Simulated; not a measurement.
# Calculated records

1T-SnSe2 bilayer (AB) in a perpendicular field. The cell holds 6 atoms: 4 Se and 2 Sn. Cell: a = 3.828 Å, b = 3.828 Å, c = 27.421 Å, α = 90.0°, β = 90.0°, γ = 120.0°. Regions: layer 1: 1T-SnSe2, 3 atoms (2 Se and 1 Sn); layer 2: 1T-SnSe2, 3 atoms (2 Se and 1 Sn). Vacuum lies along c. The calculation used plane-wave DFT, PBE-D3(BJ), built-in PAW (and 1 further level or step), with cutoff 420 eV, 12×12×1 k-mesh, smearing width 0.02585 eV, 2 layers, stack 1T-SnSe2 bilayer (AB), PAW set soft 2 in one of its runs. The gap without field is 0.473 eV and the ionisation energy, upper face is 5.94 eV. The electron affinity, upper face is 5.46 eV and the equivalent conductor thickness, atoms held is 10.7 Å. It took 12 runs, 6.5 min in all on 4 threads of Arm Neoverse V1, shared host (the runs of this entry). The induced dipole equals that of a perfect conductor 10.71 Å thick, while the outer atoms lie 9.42 Å apart; an out-of-plane ε follows only once a thickness t is chosen, by 1 − 1/ε = 10.71 Å / t. The gap goes from 0.47 eV to 0.30 eV at -0.4 V/Å. The program's warnings: xc potential rough in thin density. Semilocal functionals give gaps that are too small, and excitons are not included. Spin-orbit coupling is left out, which matters for the bands of elements this heavy.

[Hosts, paths, dates, database ids (printed as entryN), source tags and the programs' standing remarks are cut or masked in the printed files.]

[Maps of the electrostatic potential energy from the program leave out the sawtooth potential of an applied field or a dipole correction, so their vacuum need not be flat; planar profiles and work functions include it.]
